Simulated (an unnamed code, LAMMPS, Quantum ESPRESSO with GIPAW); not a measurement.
# Melt-quench, DFT and GIPAW on a model germanate glass, part 2 of 3

LAMMPS, the unnamed code and Quantum ESPRESSO with GIPAW; PBE.

So far: A classical quench; DFT relaxation.

## (2) DFT relaxation (continued)

Level of this step: DFT, PBE, plane waves, PAW, scalar-relativistic, relaxation; PAW set soft_1 (unnamed code).

The steps of the relaxation (22 of 25):

```csv
step,energy less that of the first step (eV),largest force component (eV/Å),pressure (GPa),volume (Å³)
1,0.0000,2.5209,6.28,552.27
2,-2.4444,1.2712,3.91,549.87
3,-3.3291,0.4857,0.34,558.07
4,-3.7088,0.2454,-0.03,561.18
6,-3.8929,0.2626,0.13,566.37
7,-4.0071,0.6819,0.04,573.21
8,-4.1691,0.6316,0.06,578.79
9,-4.3796,0.2528,-0.13,584.53
10,-4.4866,0.4060,-0.14,584.01
11,-4.6069,0.4863,-0.16,581.59
12,-4.7373,0.3998,-0.23,580.15
14,-5.0446,0.1954,-0.03,577.09
15,-5.1066,0.1991,-0.09,576.19
16,-5.1145,0.3059,-0.25,575.83
17,-5.1501,0.0782,0.02,575.57
18,-5.1600,0.0388,0.01,575.02
19*,-5.3377,0.0423,0.40,575.02
20,-5.3722,0.0995,0.35,579.64
22,-5.3780,0.0621,-0.01,586.40
23,-5.3773,0.0904,-0.01,587.31
24,-5.3804,0.0151,0.00,587.40
25*,-5.4205,0.0155,0.03,587.40
```

Relaxation steps marked * repeat the geometry before them on a plane-wave basis chosen anew for their cell, so energy and pressure can jump there. Other such steps can lie between the rows shown.

```csv
cell as run,before,after,change
a (Å),8.204,8.317,+1.4 %
b (Å),8.204,8.603,+4.9 %
c (Å),8.204,8.333,+1.6 %
α (°),90.00,83.23,-7.5 %
β (°),90.00,89.86,-0.2 %
γ (°),90.00,97.18,+8.0 %
volume (Å³/atom),13.81,14.68,+6.4 %
```

The atoms that moved most (Å, as changes of fractional coordinates times the final cell):

```csv
atom,dx,dy,dz,length
O28,-1.372,0.350,0.315,1.450
Ca12,0.996,0.109,0.443,1.096
Ge3,-0.686,0.467,0.652,1.056
O33,0.362,-0.641,-0.710,1.022
O37,0.743,-0.274,-0.503,0.938
O31,-0.151,-0.744,0.055,0.761
O39,0.384,0.492,0.412,0.748
O22,-0.001,0.519,-0.522,0.736
```

Final coordinates:

```cif
data_structure
_symmetry_space_group_name_H-M 'P 1'
_symmetry_Int_Tables_number 1
_cell_length_a 8.3174
_cell_length_b 8.6030
_cell_length_c 8.3334
_cell_angle_alpha 83.232
_cell_angle_beta 89.861
_cell_angle_gamma 97.185
_cell_volume 587.40
loop_
_atom_site_label
_atom_site_type_symbol
_atom_site_fract_x
_atom_site_fract_y
_atom_site_fract_z
_atom_site_occupancy
Ge1 Ge 0.07244 0.26918 0.01681 1
Ge2 Ge 0.69756 0.37979 0.11501 1
Ge3 Ge 0.85585 0.91098 0.13205 1
Ge4 Ge 0.19466 0.57979 0.75346 1
Ge5 Ge 0.53973 0.02468 0.01524 1
Ge6 Ge 0.91666 0.28158 0.65313 1
Ge7 Ge 0.85957 0.91937 0.51146 1
Ge8 Ge 0.22376 0.36950 0.38272 1
Ca9 Ca 0.24298 0.99743 0.28132 1
Ca10 Ca 0.89128 0.57726 0.41392 1
Ca11 Ca 0.36658 0.62869 0.05963 1
Ca12 Ca 0.85892 0.65230 0.86086 1
Ca13 Ca 0.49789 0.74352 0.44060 1
Ca14 Ca 0.24943 0.99359 0.68565 1
Ca15 Ca 0.59078 0.18047 0.45568 1
Ca16 Ca 0.48280 0.37076 0.75910 1
O17 O 0.01246 0.33608 0.44918 1
O18 O 0.72037 0.94146 0.96766 1
O19 O 0.72657 0.35237 0.64703 1
O20 O 0.90500 0.38442 0.03940 1
O21 O 0.41389 0.96097 0.48485 1
O22 O 0.06468 0.90589 0.48610 1
O23 O 0.42086 0.87274 0.13899 1
O24 O 0.81073 0.08399 0.59863 1
O25 O 0.75893 0.73512 0.59661 1
O26 O 0.59441 0.17980 0.14443 1
O27 O 0.02778 0.05746 0.10552 1
O28 O 0.75271 0.93347 0.31769 1
O29 O 0.03629 0.19666 0.81152 1
O30 O 0.00277 0.51552 0.67934 1
O31 O 0.34081 0.26996 0.52620 1
O32 O 0.28436 0.57028 0.31780 1
O33 O 0.38305 0.59674 0.65993 1
O34 O 0.23129 0.42731 0.92184 1
O35 O 0.68032 0.43271 0.30795 1
O36 O 0.21453 0.26986 0.20095 1
O37 O 0.16760 0.74536 0.85175 1
O38 O 0.44121 0.10537 0.84912 1
O39 O 0.90905 0.72198 0.14201 1
O40 O 0.61079 0.50716 0.96726 1
```

## (3) Field gradients

Nuclei with spin above ½ feel the field gradient, which sets the width and offset of their lines. It is a ground-state property, so one SCF run gives it.

This step: DFT, PBE, plane waves, PAW, scalar-relativistic, field gradients; PAW set soft_1, on the relaxed atoms.

The input, input.yaml:

```yaml
crystal:
  lattice:
    - [8.30039711, -0.53120335, 0.02615863]
    - [-0.53120335, 8.5719337, 0.50104237]
    - [0.02615863, 0.50104237, 8.31823306]
  atoms:
    - { symbol: Ge, position: [0.07244454, 0.26918195, 0.01680799] }
    - { symbol: Ge, position: [0.69755647, 0.37978789, 0.11500571] }
[... 32 atom lines left out ...]
    - { symbol: O, position: [0.68032228, 0.43270789, 0.30794858] }
    - { symbol: O, position: [0.21453284, 0.26986075, 0.20095309] }
    - { symbol: O, position: [0.16759854, 0.7453611, 0.85174526] }
    - { symbol: O, position: [0.44121105, 0.10536715, 0.84912038] }
    - { symbol: O, position: [0.90905357, 0.7219763, 0.14201228] }
    - { symbol: O, position: [0.61079204, 0.50716394, 0.96725915] }
  symmetry: { detect: false }
kpoints:
  mp_grid: { grid: [2, 2, 2] }
scf:
  occupations: { method: fixed }
hamiltonian:
  xc: pbe
  pseudopotentials: { kind: paw, frozen_core: stored, paw: { folder: soft_1 } }
output:
  forces: true
  stress: true
  efg: { quadrupole_moments_barn: { Ge: -0.196, Ca: -0.0408, O: -0.02558 } }
  write_density: true
  write_potential: true
  elf: true
  volumetric_format: npy
```

On the command line:

```bash
dft run input.yaml --threads 4 --pin off --max-ram 14336MiB --backend cpu --events-out ev --progress --plain --runs-dir out
```

Numbers of over 12 decimals in the logs are rounded to 6 here.

The log of the run:

```text
[... set-up, SCF cycles and energies left out ...]
--- PAW observables at the nuclei: V_zz in 10²¹ V/m², potentials from the cell's mean, atoms counted from 1 ---
  atom   1  Ge V_zz =    +4.720195   η = 0.4789   by run symmetry: not_imposed   C_q = -22.3702 MHz
            electrostatic potential = -4317.977227 V   contact ρ = none
  atom   2  Ge V_zz =    -8.424791   η = 0.7721   by run symmetry: not_imposed   C_q = +39.9273 MHz
            electrostatic potential = -4318.789584 V   contact ρ = none
  atom   3  Ge V_zz =    -6.785310   η = 0.2169   by run symmetry: not_imposed   C_q = +32.1573 MHz
            electrostatic potential = -4318.785435 V   contact ρ = none
  atom   4  Ge V_zz =   +10.648055   η = 0.5698   by run symmetry: not_imposed   C_q = -50.4639 MHz
            electrostatic potential = -4319.245007 V   contact ρ = none
  atom   5  Ge V_zz =    -8.028564   η = 0.7972   by run symmetry: not_imposed   C_q = +38.0494 MHz
            electrostatic potential = -4318.862844 V   contact ρ = none
  atom   6  Ge V_zz =   -10.591741   η = 0.6160   by run symmetry: not_imposed   C_q = +50.1970 MHz
            electrostatic potential = -4318.710001 V   contact ρ = none
  atom   7  Ge V_zz =    +8.819908   η = 0.1233   by run symmetry: not_imposed   C_q = -41.7998 MHz
            electrostatic potential = -4319.138348 V   contact ρ = none
  atom   8  Ge V_zz =    -7.707858   η = 0.7150   by run symmetry: not_imposed   C_q = +36.5295 MHz
            electrostatic potential = -4319.083258 V   contact ρ = none
  atom   9  Ca V_zz =    +5.508302   η = 0.8118   by run symmetry: not_imposed   C_q = -5.4342 MHz
            electrostatic potential = -2214.764931 V   contact ρ = none
  atom  10  Ca V_zz =    -3.273317   η = 0.8289   by run symmetry: not_imposed   C_q = +3.2293 MHz
            electrostatic potential = -2214.029300 V   contact ρ = none
  atom  11  Ca V_zz =    -4.493339   η = 0.5024   by run symmetry: not_imposed   C_q = +4.4329 MHz
            electrostatic potential = -2213.940596 V   contact ρ = none
  atom  12  Ca V_zz =    +3.871344   η = 0.5245   by run symmetry: not_imposed   C_q = -3.8192 MHz
            electrostatic potential = -2213.690086 V   contact ρ = none
  atom  13  Ca V_zz =    -2.732139   η = 0.0925   by run symmetry: not_imposed   C_q = +2.6954 MHz
            electrostatic potential = -2214.762700 V   contact ρ = none
  atom  14  Ca V_zz =    +3.749757   η = 0.5429   by run symmetry: not_imposed   C_q = -3.6993 MHz
            electrostatic potential = -2214.705825 V   contact ρ = none
  atom  15  Ca V_zz =    -5.039242   η = 0.7740   by run symmetry: not_imposed   C_q = +4.9714 MHz
            electrostatic potential = -2214.889515 V   contact ρ = none
  atom  16  Ca V_zz =    -3.413575   η = 0.5044   by run symmetry: not_imposed   C_q = +3.3676 MHz
            electrostatic potential = -2214.815955 V   contact ρ = none
  atom  17  O  V_zz =   +11.689502   η = 0.6645   by run symmetry: not_imposed   C_q = -7.2302 MHz
            electrostatic potential = -621.184587 V   contact ρ = none
  atom  18  O  V_zz =   -10.639317   η = 0.9449   by run symmetry: not_imposed   C_q = +6.5806 MHz
            electrostatic potential = -620.798925 V   contact ρ = none
  atom  19  O  V_zz =   +10.975916   η = 0.2659   by run symmetry: not_imposed   C_q = -6.7888 MHz
            electrostatic potential = -622.250943 V   contact ρ = none
  atom  20  O  V_zz =   +13.674275   η = 0.4299   by run symmetry: not_imposed   C_q = -8.4578 MHz
            electrostatic potential = -620.708697 V   contact ρ = none
  atom  21  O  V_zz =    -0.885417   η = 0.3692   by run symmetry: not_imposed   C_q = +0.5476 MHz
            electrostatic potential = -623.669476 V   contact ρ = none
  atom  22  O  V_zz =    +8.941331   η = 0.2478   by run symmetry: not_imposed   C_q = -5.5304 MHz
            electrostatic potential = -621.820948 V   contact ρ = none
  atom  23  O  V_zz =    +9.889607   η = 0.1285   by run symmetry: not_imposed   C_q = -6.1169 MHz
            electrostatic potential = -621.731636 V   contact ρ = none
  atom  24  O  V_zz =   +11.961573   η = 0.4271   by run symmetry: not_imposed   C_q = -7.3985 MHz
            electrostatic potential = -621.419116 V   contact ρ = none
  atom  25  O  V_zz =    +9.094503   η = 0.2598   by run symmetry: not_imposed   C_q = -5.6251 MHz
[...]
atom  26  O  V_zz =   +11.558959   η = 0.6435   by run symmetry: not_imposed   C_q = -7.1495 MHz
[...]
atom  27  O  V_zz =   +12.822869   η = 0.5928   by run symmetry: not_imposed   C_q = -7.9312 MHz
[...]
atom  28  O  V_zz =   +10.119641   η = 0.7906   by run symmetry: not_imposed   C_q = -6.2592 MHz
[...]
atom  29  O  V_zz =   +12.662668   η = 0.9126   by run symmetry: not_imposed   C_q = -7.8321 MHz
[...]
atom  30  O  V_zz =    +9.378519   η = 0.4204   by run symmetry: not_imposed   C_q = -5.8008 MHz
[...]
atom  31  O  V_zz =   +10.770968   η = 0.0565   by run symmetry: not_imposed   C_q = -6.6621 MHz
[...]
atom  32  O  V_zz =   +10.154705   η = 0.2243   by run symmetry: not_imposed   C_q = -6.2809 MHz
[...]
atom  33  O  V_zz =   +10.547305   η = 0.0744   by run symmetry: not_imposed   C_q = -6.5237 MHz
            electrostatic potential = -622.064183 V   contact ρ = none
  atom  34  O  V_zz =   +10.032112   η = 0.5596   by run symmetry: not_imposed   C_q = -6.2051 MHz
            electrostatic potential = -621.111275 V   contact ρ = none
  atom  35  O  V_zz =   +10.499750   η = 0.0558   by run symmetry: not_imposed   C_q = -6.4943 MHz
            electrostatic potential = -621.987080 V   contact ρ = none
  atom  36  O  V_zz =   +12.262399   η = 0.7010   by run symmetry: not_imposed   C_q = -7.5846 MHz
            electrostatic potential = -621.351633 V   contact ρ = none
  atom  37  O  V_zz =    +8.497526   η = 0.2019   by run symmetry: not_imposed   C_q = -5.2559 MHz
            electrostatic potential = -621.940844 V   contact ρ = none
  atom  38  O  V_zz =   +10.669729   η = 0.0404   by run symmetry: not_imposed   C_q = -6.5995 MHz
            electrostatic potential = -621.868061 V   contact ρ = none
  atom  39  O  V_zz =   +10.343211   η = 0.3231   by run symmetry: not_imposed   C_q = -6.3975 MHz
            electrostatic potential = -621.918127 V   contact ρ = none
  atom  40  O  V_zz =    +9.887584   η = 0.0944   by run symmetry: not_imposed   C_q = -6.1157 MHz
            electrostatic potential = -621.503104 V   contact ρ = none
--- Band table (eV; the first three rows and the last of 8) ---
[...]
```

Elapsed: 31 s, on 4 threads of Arm Neoverse V2, shared host; peak memory 2.7 GiB; 2 min of CPU time.

The largest coupling is 50.5 MHz, on Ge4 (Ge[4]).

ELF in the ac plane at fractional y = 0.369, with atoms of Ge and Ca and O within 0.2 Å of it. It is the smooth field of the valence electrons, not physical close to the nuclei.

Values, 12 rows by 16 columns, each cell a mean:
```
0.21 0.26 0.62 0.78 0.80 0.59 0.08 0.04 0.15 0.30 0.28 0.14 0.17 0.58 0.72 0.55
0.06 0.11 0.40 0.72 0.76 0.33 0.23 0.54 0.47 0.16 0.06 0.04 0.03 0.07 0.11 0.06
0.08 0.05 0.06 0.18 0.18 0.10 0.72 0.82 0.83 0.55 0.15 0.48 0.43 0.18 0.10 0.12
0.21 0.09 0.03 0.02 0.02 0.05 0.49 0.81 0.79 0.33 0.55 0.77 0.74 0.49 0.24 0.25
0.21 0.11 0.03 0.05 0.21 0.34 0.24 0.16 0.12 0.17 0.72 0.70 0.71 0.55 0.26 0.24
0.65 0.54 0.24 0.20 0.43 0.66 0.67 0.42 0.06 0.07 0.32 0.53 0.51 0.24 0.22 0.53
0.69 0.74 0.38 0.20 0.28 0.47 0.47 0.26 0.04 0.10 0.21 0.21 0.10 0.04 0.41 0.80
0.71 0.50 0.24 0.19 0.18 0.27 0.16 0.05 0.15 0.58 0.80 0.79 0.55 0.09 0.27 0.72
0.13 0.10 0.26 0.35 0.33 0.20 0.06 0.02 0.21 0.60 0.75 0.73 0.54 0.14 0.03 0.11
0.05 0.11 0.42 0.65 0.64 0.38 0.07 0.01 0.08 0.26 0.36 0.33 0.30 0.19 0.26 0.22
0.35 0.16 0.24 0.33 0.33 0.19 0.03 0.02 0.10 0.23 0.17 0.18 0.24 0.61 0.76 0.74
0.44 0.24 0.31 0.36 0.31 0.16 0.03 0.05 0.18 0.30 0.29 0.23 0.35 0.75 0.59 0.72
```
Columns run along a (8.3 Å), rows up along c (8.3 Å). Atoms in or near the plane, at fractional coordinates: Ge at (0.70, 0.12), Ge at (0.22, 0.38), Ca at (0.48, 0.76), O at (0.73, 0.65), O at (0.91, 0.04).

Electrostatic potential energy in the ac plane at fractional y = 0.369, with atoms of Ge and Ca and O within 0.2 Å of it. With pseudopotentials it is smooth inside the atoms' cores, unlike the true potential.

Ten even steps from '0' (-31 eV) to '9' (11 eV), each cell a mean:
```
75564369999999988898657
87773159998899999999999
98886579987678999999999
99999999862136899999999
99999999730004899999999
99999998720003899999888
89999999740015873378656
78999999875457840037534
78999999998889940037534
89999999999999985478656
78998889999999999999887
12775568899999999999984
00553335899999999999982
12534444799999999999995
78734434799999856999999
99853335899999634899999
99986568999999756899999
99998889999999765789999
99999999999997533368999
99999999999986344347889
88789999999986344345226
76578999999997433352002
65467899999998755674003
```
Columns run along a (8.3 Å; values clipped at the 3rd and 97th percentile), rows up along c (8.3 Å). Atoms in or near the plane, at fractional coordinates: Ge at (0.70, 0.12), Ge at (0.22, 0.38), Ca at (0.48, 0.76), O at (0.73, 0.65), O at (0.91, 0.04).

## (4) Ground state in pw.x

gipaw.x reads the ground state of pw.x, so the SCF is repeated there with files that carry the core reconstruction and a tight threshold. One k-point at (¼, ¼, ¼) stands for the zone, which converges faster than Γ at the same cost.

A patched development version of Quantum ESPRESSO. The PAW files were made with ld1.x from the pslibrary 1.0.0 recipes, with GIPAW reconstruction switched on.

The input, scf.in:

```
&control
  calculation = 'scf'
  prefix = 'x'
  outdir = './tmp/'
  pseudo_dir = './'
/
&system
  ibrav = 0
  nat = 40
  ntyp = 3
  ecutwfc = 50
  ecutrho = 330
  nbnd = 168
  nosym = .true.
/
&electrons
  conv_thr = 1.0d-09
  mixing_beta = 0.7
  electron_maxstep = 100
/
ATOMIC_SPECIES
  Ge 72.630 Ge.pbe-dn-kjpaw_psl.1.0.0-gipaw.UPF
  Ca 40.078 Ca.pbe-spn-kjpaw_psl.1.0.0-gipaw.UPF
  O 15.999 O.pbe-n-kjpaw_psl.1.0.0-gipaw.UPF
CELL_PARAMETERS angstrom
  8.30039711 -0.53120335 0.02615863
  -0.53120335 8.57193370 0.50104237
  0.02615863 0.50104237 8.31823306
ATOMIC_POSITIONS crystal
  Ge 0.07244454 0.26918195 0.01680799
  Ge 0.69755647 0.37978789 0.11500571
  Ge 0.85584690 0.91098452 0.13205189
  Ge 0.19465621 0.57979088 0.75346015
  Ge 0.53973373 0.02467928 0.01523790
  Ge 0.91666356 0.28157978 0.65313381
  Ge 0.85956994 0.91937413 0.51146462
  Ge 0.22375851 0.36949686 0.38271723
  Ca 0.24297658 0.99743247 0.28132492
  Ca 0.89127515 0.57726095 0.41392402
  Ca 0.36657986 0.62868746 0.05963080
  Ca 0.85892478 0.65229963 0.86086347
  Ca 0.49789288 0.74352042 0.44059597
  Ca 0.24943476 0.99359403 0.68564542
  Ca 0.59077716 0.18046939 0.45567919
  Ca 0.48279727 0.37076065 0.75910492
  O 0.01245812 0.33608417 0.44918077
  O 0.72036505 0.94145594 0.96765601
  O 0.72657139 0.35236698 0.64703293
  O 0.90500044 0.38441506 0.03939895
  O 0.41388859 0.96096702 0.48485207
  O 0.06467963 0.90588929 0.48609549
  O 0.42086297 0.87273522 0.13899284
  O 0.81072692 0.08399392 0.59862849
  O 0.75892547 0.73512078 0.59660851
  O 0.59440990 0.17979978 0.14442826
  O 0.02777914 0.05745872 0.10551577
  O 0.75271069 0.93346658 0.31769296
  O 0.03629038 0.19666259 0.81152044
  O 1.00277493 0.51551718 0.67934157
  O 0.34080687 0.26995796 0.52620177
  O 0.28435815 0.57027891 0.31780266
  O 0.38305375 0.59674059 0.65992764
  O 0.23128501 0.42730890 0.92184312
  O 0.68032228 0.43270789 0.30794858
  O 0.21453284 0.26986075 0.20095309
  O 0.16759854 0.74536110 0.85174526
  O 0.44121105 0.10536715 0.84912038
  O 0.90905357 0.72197630 0.14201228
  O 0.61079204 0.50716394 0.96725915
K_POINTS crystal
  1
  0.25 0.25 0.25 1
```

On the command line:

```bash
mpirun -np 4 pw.x -in scf.in > scf.out
```

The log of the run:

```text
scalapack distributed-memory algorithm (size of sub-group:  2*  2 procs)

     bravais-lattice index     =            0
     lattice parameter (alat)  =      15.7176  a.u.
     unit-cell volume          =    3963.9399 (a.u.)^3
     number of atoms/cell      =           40
     number of atomic types    =            3
     number of electrons       =       336.00
     number of Kohn-Sham states=          168
     kinetic-energy cutoff     =      50.0000  Ry
     charge density cutoff     =     330.0000  Ry
     scf convergence threshold =      1.0E-09
     mixing beta               =       0.7000
     number of iterations used =            8  plain     mixing
     Exchange-correlation= SLA-PW-PBX-PBC
                           (   1   4   3   4   0   0   0)
[...]
Ge               14.00    72.63000     Ge( 1.00)
     Ca               10.00    40.07800     Ca( 1.00)
     O                 6.00    15.99900     O ( 1.00)

     No symmetry found
[...]
number of k points=     1
[...]
Dense  grid:   401331 G-vectors     FFT dimensions: (  96,  96,  96)

     Smooth grid:   189365 G-vectors     FFT dimensions: (  72,  75,  72)

     Check: negative core charge=   -0.000004

     Initial potential from superposition of free atoms

     starting charge     335.9550, renormalised to     336.0000
     Starting wfcs are  232 randomized atomic wfcs

     Self-consistent Calculation

     iteration #  1     ecut=    50.00 Ry     beta= 0.70
     Davidson diagonalization with overlap
     ethr =  1.00E-02,  avg # of iterations =  1.0

     total energy              =   -4586.72957448 Ry
     estimated scf accuracy    <      13.71698078 Ry

     iteration #  2     ecut=    50.00 Ry     beta= 0.70
     Davidson diagonalization with overlap
     ethr =  4.08E-03,  avg # of iterations = 12.0

     total energy              =   -4591.04408736 Ry
     estimated scf accuracy    <      24.07430351 Ry

     iteration #  3     ecut=    50.00 Ry     beta= 0.70
     Davidson diagonalization with overlap
     ethr =  4.08E-03,  avg # of iterations = 10.0

     total energy              =   -4594.45145633 Ry
     estimated scf accuracy    <       2.40667530 Ry

     iteration #  4     ecut=    50.00 Ry     beta= 0.70
     Davidson diagonalization with overlap
     ethr =  7.16E-04,  avg # of iterations =  5.0

     total energy              =   -4595.21786964 Ry
     estimated scf accuracy    <       0.21365653 Ry

     iteration #  5     ecut=    50.00 Ry     beta= 0.70
     Davidson diagonalization with overlap
     ethr =  6.36E-05,  avg # of iterations =  6.0

     total energy              =   -4595.39216574 Ry
     estimated scf accuracy    <       0.05376666 Ry

     iteration #  6     ecut=    50.00 Ry     beta= 0.70
     Davidson diagonalization with overlap
     ethr =  1.60E-05,  avg # of iterations =  7.0

     total energy              =   -4595.40098423 Ry
     estimated scf accuracy    <       0.02975475 Ry

[...]
total energy              =   -4595.40410127 Ry
[...]
iteration # 27     ecut=    50.00 Ry     beta= 0.70
     Davidson diagonalization with overlap
     ethr =  2.89E-12,  avg # of iterations =  8.0

     total energy              =   -4595.40410128 Ry
     estimated scf accuracy    <          8.0E-09 Ry

     iteration # 28     ecut=    50.00 Ry     beta= 0.70
     Davidson diagonalization with overlap
     ethr =  2.38E-12,  avg # of iterations =  1.0

     total energy              =   -4595.40410128 Ry
     estimated scf accuracy    <          5.3E-09 Ry

     iteration # 29     ecut=    50.00 Ry     beta= 0.70
     Davidson diagonalization with overlap
     ethr =  1.57E-12,  avg # of iterations =  4.0

     End of self-consistent calculation
     [one-electron energies left out]

!    total energy              =   -4595.40410128 Ry
     total all-electron energy =    -48085.550834 Ry
     estimated scf accuracy    <          9.3E-10 Ry

     The total energy is the sum of the following terms:
     one-electron contribution =   -1927.31827169 Ry
     hartree contribution      =    1166.57381565 Ry
     xc contribution           =    -592.39332722 Ry
     ewald contribution        =   -1597.98565973 Ry
     one-center paw contrib.   =   -1644.28065828 Ry

     convergence has been achieved in  29 iterations
[...]
JOB DONE.
```

(Continued in part 3 of 3.)

[Banner, clock, file and message-heading lines were taken out of the pw.x and gipaw.x logs.]

[Logs are printed without paths, hosts, clocks, repeated set-up lines and the standing remarks that a program may print on its own settings, such as how far it seeks lower states.]

[Hosts, paths, dates, database ids (printed as entryN), source tags and the programs' standing remarks are cut or masked in the printed files.]

[Where a shifted k mesh is named, it is that of the shielding runs; field gradients and relaxations by the unnamed code can have run on the unshifted mesh.]

[This study's Quantum ESPRESSO runs used a patched development version (8.0dev).]
